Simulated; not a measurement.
# Simulated STM of Pt(110)-(1x2)-Br, longbridge site, part 3 of 3

Wanted: filled- and empty-state images of Pt(110)-(1x2)-Br, longbridge site.

Plane-wave DFT, PBEsol, built-in PAW (the session's first sound run).

So far. Step 2 (Relaxation): The work function of the upper face is 4.76 eV.

## Step 3: Images and spectra (continued)

Level of this step: plane-wave DFT, PBEsol, built-in PAW; Tersoff-Hamann images.

Band density in the ca plane at fractional y = 0.000, with atoms of Pt and Br within 0.2 Å of it.

Ten steps, logarithmic in the rise over the least value, from '0' (0.0 Å⁻³) to '9' (1.0 Å⁻³), each cell a mean:
```
35799997336888752468897532111111111111111111
24688885225787532356776432111111111111111111
23456543123465421223454321111111111111111111
12333322222233222222222211111111111111111111
11222222322211222222222111111111111111111111
11222222322211222222222111111111111111111111
12333322222233222222232211111111111111111111
23456643123465421223454321111111111111111111
24688885225787532356776432111111111111111111
35799997337888752468897532111111111111111111
35799997436888853589887532111111111111111111
34789996324787642589886432211111111111111111
24577764223565421367764222221111111111111111
22344432222233222234432233322111111111111111
12222222222212222222223332432111111111111111
11222222332211223221123410432111111111111111
12232222222212222222223333432111111111111111
23344432222233222234432233322111111111111111
24577764223565431367764222221111111111111111
34799996324787642589886432211111111111111111
35799997436888853589887532111111111111111111
```
Columns run along c (16.0 Å, from fractional 0.28 to 0.94 of the cell), rows up along a (7.8 Å). Atoms in or near the plane, at fractional coordinates: Pt at (0.35, 0.00), Pt at (0.35, 0.50), Pt at (0.46, 0.99), Pt at (0.46, 0.51), Pt at (0.58, 0.01), Pt at (0.58, 0.49), Br at (0.65, 0.25).

By hand: a state at energy E under a flat barrier decays with κ = 0.512 √(barrier in eV) Å⁻¹. For the window at +0.05 V the mean barrier is 4.76 − (+0.03) = 4.74 eV, so κ = 1.11 Å⁻¹ for states at the zone centre; the fit gives 1.29 Å⁻¹. It is larger, as for states with momentum along the surface, which decay faster.

Over the biases and setpoints the corrugation runs from 0.64 to 1.8 Å.

## Step 4: A changed input

A run with a changed input: it repeats the earlier run that gave the images with kpoints.mp_grid.grid from [8, 22, 1] to [2, 6, 1]; its output block differs too.

input.yaml

```yaml
crystal:
  lattice:
    - [7.84, 0.0, 0.0]
    - [0.0, 2.7718585823, 0.0]
    - [0.0, 0.0, 24.2682878357]
  atoms:
    - { symbol: Pt, position: [0.0, 0.0, 0.3502513262] }
    - { symbol: Pt, position: [0.5, 0.0, 0.3502513262] }
    - { symbol: Pt, position: [0.25, 0.5, 0.4073599818] }
    - { symbol: Pt, position: [0.75, 0.5, 0.4073599818] }
    - { symbol: Pt, position: [-0.0078996637, 0.0, 0.4645045278] }
    - { symbol: Pt, position: [0.5078996637, 0.0, 0.4645045278] }
    - { symbol: Pt, position: [0.25, 0.5, 0.5181076161] }
    - { symbol: Pt, position: [0.75, 0.5, 0.53177433] }
    - { symbol: Pt, position: [0.013229656, 0.0, 0.5774976632] }
    - { symbol: Pt, position: [0.486770344, 0.0, 0.5774976632] }
    - { symbol: Br, position: [0.25, 0.0, 0.6476074857] }
kpoints:
  mp_grid: { grid: [2, 6, 1] }
hamiltonian:
  xc: pbesol
scf:
  occupations: { method: fermi_dirac, width: 0.05 }
  convergence: { dr2_threshold: 1.0e-09 }
  n_extra_bands: 23
efield:
  axis: 3
  dipole_correction: true
  ramp_position: 0.97
  ramp_width: 0.06
output:
  band_densities: [{ e_range: [-0.4, 0] }, { e_range: [0, 0.4] }]
  write_potential: true
  write_density: true
  volumetric_format: npy
```

Launch:

```bash
$ dft run input.yaml --threads 4 --pin off --max-ram 6144MiB --backend cpu --events-out ev --progress --plain --runs-dir out
```

Numbers of over 12 decimals in the logs are rounded to 6 here.

The program printed:

```text
[...]
Crystal: 11 atoms, lattice volume = 527.383 Å³
Basis set: ecut = 420 eV, 10343 PW (Γ)
Bands: 117, of which v1, the nominal top of the filled ones, is band 94 counted from 1 (93 counted from 0)
Symmetry: 4 space group operations
[...]
k-points: 8 of 12
[...]
SCF iter   1: F=—  HF=-126569.935783 eV  |F-HF|=—  |Δ(HF+E_count)|=         —  Δρ=1.34e-2  dr2=9.81e0  ethr=1.77e-3  p=0.003 e·Å  D=9.44e-4 V/Å  ΔV_dip=-0.02 eV  dr2_dipole=3.07e0  V_vac-E_F(+/−)=5.00/5.02 eV  ⟨swp⟩=8.0  Hψ=4162  notcnv=0  defer=48
[...]
SCF iter  13: F=-126569.750684 eV  HF=-126569.750684 eV  |F-HF|=6.11e-10  |Δ(HF+E_count)|=   1.39e-8  Δρ=2.36e-7  dr2=7.95e-10  ethr=1.00e-12  p=0.056 e·Å  D=1.91e-2 V/Å  ΔV_dip=-0.46 eV  dr2_dipole=3.67e-11  V_vac-E_F(+/−)=4.85/5.31 eV  ⟨swp⟩=17.0  Hψ=3845  notcnv=0
SCF 1 converged in 13 iterations: F = -126569.750684 eV  dr2 = 7.95e-10
[...]
SCF converged after 13 iterations
Free energy (F): -126569.750684 eV
[...]
Internal energy: -126569.625324 eV  (E = F + TS)
E sigma→0 (E₀):  -126569.688004 eV
Entropy (-TS):   -0.125360 eV (-11.396 meV/atom)
Fermi energy:    3.486256 eV
Dipole field:    D = 0.019064 V/Å  (p = 0.055563 e·Å, saw-weighted, corrected)
Work function:   Φ+ = 4.8523 eV   Φ− = 5.3149 eV
[...]
--- Band table (eV; the first three rows and the last of 8) ---
  k-point 0: bands = [... 90 lower, 3.2067, 3.2395, 3.2636, 3.3935, 3.3939, 3.4728, 3.5136, 3.7020, ... 19 higher]
  k-point 1: bands = [... 90 lower, 2.8871, 2.9482, 3.0760, 3.1086, 3.2916, 3.5663, 3.6051, 3.8805, ... 19 higher]
  k-point 2: bands = [... 90 lower, 3.0770, 3.2054, 3.2339, 3.3351, 3.7305, 3.7524, 4.2355, 4.3818, ... 19 higher]
  k-point 7: bands = [... 90 lower, 3.7370, 3.7944, 4.0098, 4.1484, 5.3144, 5.3773, 5.6280, 5.7072, ... 19 higher]
--- Band densities, each state counted as filled ---
  window                                       electrons  max residual (eV)  cut levels
  e_range: [-0.4, 0]                            7.166667             2.7e-6           0
  e_range: [0, 0.4]                             5.833333             5.1e-5           0
```

It took 13 s on 4 threads of Intel Xeon Platinum 8488C (Sapphire Rapids), shared host; peak memory 1.6 GiB.

| quantity | this run | earlier run | difference |
| --- | --- | --- | --- |
| work function, upper face (eV) | 4.852 | 4.760 | 0.092 |
| work function, lower face (eV) | 5.315 | 5.369 | -0.055 |
| dipole along the normal (e·Å) | 0.05556 | 0.07316 | -0.018 |
| decay constant at -0.4 V (Å⁻¹) | 1.313 | 1.286 | 0.027 |
| corrugation at -0.4 V, setpoint from 3 Å (Å) | 1.505 | 1.428 | 0.078 |
| decay constant at +0.4 V (Å⁻¹) | 1.213 | 1.217 | -0.0040 |
| corrugation at +0.4 V, setpoint from 3 Å (Å) | 1.556 | 1.518 | 0.039 |

What moves beyond 0.01 in its unit (for the dipole 0.5 % and 5e-5 e·Å, for corrugations under 0.1 Å a tenth of their size): dipole along the normal (-0.0176 e·Å), work function, upper face (+0.0921 eV), corrugation at -0.4 V, setpoint from 3 Å (+0.078 Å), work function, lower face (-0.0545 eV) and corrugation at +0.4 V, setpoint from 3 Å (+0.0386 Å), among others.

The change shows in the results, which are not taken further.

## Step 5: A changed input

Another changed input: it repeats the earlier run that gave the images with scf.n_extra_bands from 23 to 32, scf.occupations.method from fermi_dirac to gaussian and scf.occupations.width from 0.05 to 0.2; its output block differs too.

input.yaml: that of step 4 with these lines changed.

```diff
@@ -18,3 +18,3 @@
 kpoints:
-  mp_grid: { grid: [2, 6, 1] }
+  mp_grid: { grid: [8, 22, 1] }
 hamiltonian:
@@ -22,5 +22,5 @@
 scf:
-  occupations: { method: fermi_dirac, width: 0.05 }
+  occupations: { method: gaussian, width: 0.2 }
   convergence: { dr2_threshold: 1.0e-09 }
-  n_extra_bands: 23
+  n_extra_bands: 32
 efield:
```

The program printed:

```text
[...]
Crystal: 11 atoms, lattice volume = 527.383 Å³
Basis set: ecut = 420 eV, 10343 PW (Γ)
Bands: 126, of which v1, the nominal top of the filled ones, is band 94 counted from 1 (93 counted from 0)
Symmetry: 4 space group operations
[...]
k-points: 60 of 176
[...]
SCF iter   1: F=—  HF=-126569.873989 eV  |F-HF|=—  |Δ(HF+E_count)|=         —  Δρ=1.38e-2  dr2=1.23e1  ethr=1.77e-3  p=0.003 e·Å  D=9.44e-4 V/Å  ΔV_dip=-0.02 eV  dr2_dipole=4.23e0  V_vac-E_F(+/−)=4.97/5.00 eV  ⟨swp⟩=7.5  Hψ=35320  notcnv=0  defer=515
[...]
SCF iter  13: F=-126569.658835 eV  HF=-126569.658835 eV  |F-HF|=1.89e-10  |Δ(HF+E_count)|=   9.72e-9  Δρ=2.71e-7  dr2=8.23e-10  ethr=1.00e-12  p=0.072 e·Å  D=2.48e-2 V/Å  ΔV_dip=-0.60 eV  dr2_dipole=7.91e-12  V_vac-E_F(+/−)=4.76/5.37 eV  ⟨swp⟩=17.3  Hψ=40988  notcnv=0
SCF 1 converged in 13 iterations: F = -126569.658835 eV  dr2 = 8.23e-10
[...]
SCF converged after 13 iterations
Free energy (F): -126569.658835 eV
[...]
Internal energy: -126569.300701 eV  (E = F + TS)
E sigma→0 (E₀):  -126569.479768 eV
Entropy (-TS):   -0.358133 eV (-32.558 meV/atom)
Fermi energy:    3.507359 eV
Dipole field:    D = 0.024775 V/Å  (p = 0.072207 e·Å, saw-weighted, corrected)
Work function:   Φ+ = 4.7648 eV   Φ− = 5.3661 eV
[...]
--- Band table (eV; the first three rows and the last of 60) ---
  k-point 0: bands = [... 90 lower, 3.2012, 3.2413, 3.2661, 3.3842, 3.3984, 3.4760, 3.5268, 3.7214, ... 28 higher]
  k-point 1: bands = [... 90 lower, 3.1626, 3.2192, 3.2796, 3.3172, 3.3890, 3.5196, 3.6383, 3.6633, ... 28 higher]
  k-point 2: bands = [... 90 lower, 2.9889, 3.1398, 3.1544, 3.3248, 3.3914, 3.5476, 3.6896, 3.6988, ... 28 higher]
  k-point 59: bands = [... 90 lower, 3.7429, 3.7985, 3.9962, 4.0879, 5.3194, 5.3742, 5.6296, 5.7169, ... 28 higher]
--- Band densities, each state counted as filled ---
  window                                       electrons  max residual (eV)  cut levels
  e_range: [-0.4, 0]                            7.159091             4.3e-6           0
  e_range: [0, 0.4]                             6.261364             2.2e-5           0
```

Run time: 1.9 min. Hardware: 4 threads; peak memory 4.4 GiB.

| quantity | this run | earlier run | difference |
| --- | --- | --- | --- |
| work function, upper face (eV) | 4.765 | 4.760 | 0.0046 |
| work function, lower face (eV) | 5.366 | 5.369 | -0.0033 |
| dipole along the normal (e·Å) | 0.07221 | 0.07316 | -9.6e-4 |
| decay constant at -0.4 V (Å⁻¹) | 1.287 | 1.286 | 6.4e-4 |
| corrugation at -0.4 V, setpoint from 3 Å (Å) | 1.425 | 1.428 | -0.0021 |
| decay constant at +0.4 V (Å⁻¹) | 1.217 | 1.217 | 9.8e-5 |
| corrugation at +0.4 V, setpoint from 3 Å (Å) | 1.517 | 1.518 | -8.0e-4 |

What moves beyond 0.01 in its unit (for the dipole 0.5 % and 5e-5 e·Å, for corrugations under 0.1 Å a tenth of their size): dipole along the normal (-0.000957 e·Å).

The change shows in the results, which are not taken further.

## Step 6: Summary of results

```json
{"work function": "4.76 eV", "filled states, sample bias -0.05 V, setpoint the mean density at 3 Å": "corrugation 1.1 Å, highest over Br", "filled states, sample bias -0.05 V, setpoint the mean density at 5 Å": "corrugation 0.64 Å, highest over Br", "filled states, sample bias -0.4 V, setpoint the mean density at 3 Å": "corrugation 1.4 Å, highest over Br", "filled states, sample bias -0.4 V, setpoint the mean density at 5 Å": "corrugation 1.1 Å, highest over Br", "filled states, sample bias -1.2 V, setpoint the mean density at 3 Å": "corrugation 1.4 Å, highest over Br", "filled states, sample bias -1.2 V, setpoint the mean density at 5 Å": "corrugation 0.95 Å, highest over Br", "empty states, sample bias +0.05 V, setpoint the mean density at 3 Å": "corrugation 1.6 Å, highest over Br", "empty states, sample bias +0.05 V, setpoint the mean density at 5 Å": "corrugation 0.71 Å, highest over Br", "empty states, sample bias +0.4 V, setpoint the mean density at 3 Å": "corrugation 1.5 Å, highest over Br", "empty states, sample bias +0.4 V, setpoint the mean density at 5 Å": "corrugation 0.90 Å, highest over Br", "empty states, sample bias +1.2 V, setpoint the mean density at 3 Å": "corrugation 1.8 Å, highest over Br", "empty states, sample bias +1.2 V, setpoint the mean density at 5 Å": "corrugation 1.2 Å, highest over Br"}
```

What this shows: The bright spots lie over Br in the filled states and over Br in the empty states, with corrugations from 0.64 to 1.8 Å. Between 3 and 5 Å the density falls as exp(−2κz) with κ from 1.13 to 1.31 Å⁻¹, so the current drops by a factor of 9.6 to 14 per ångström. Windows of 0.1 eV or less hold few states of the mesh, so their images are sensitive to sampling. The Tersoff-Hamann model takes an s-wave tip and leaves out forces between tip and sample. The in-plane cell was held at the value typed in, not relaxed. Spin-orbit coupling is left out, which matters for the bands of elements this heavy.

[Logs are printed without paths, hosts, clocks, repeated set-up lines and the standing remarks that a program may print on its own settings, such as how far it seeks lower states.]

[Hosts, paths, dates, database ids (printed as entryN), source tags and the programs' standing remarks are cut or masked in the printed files.]
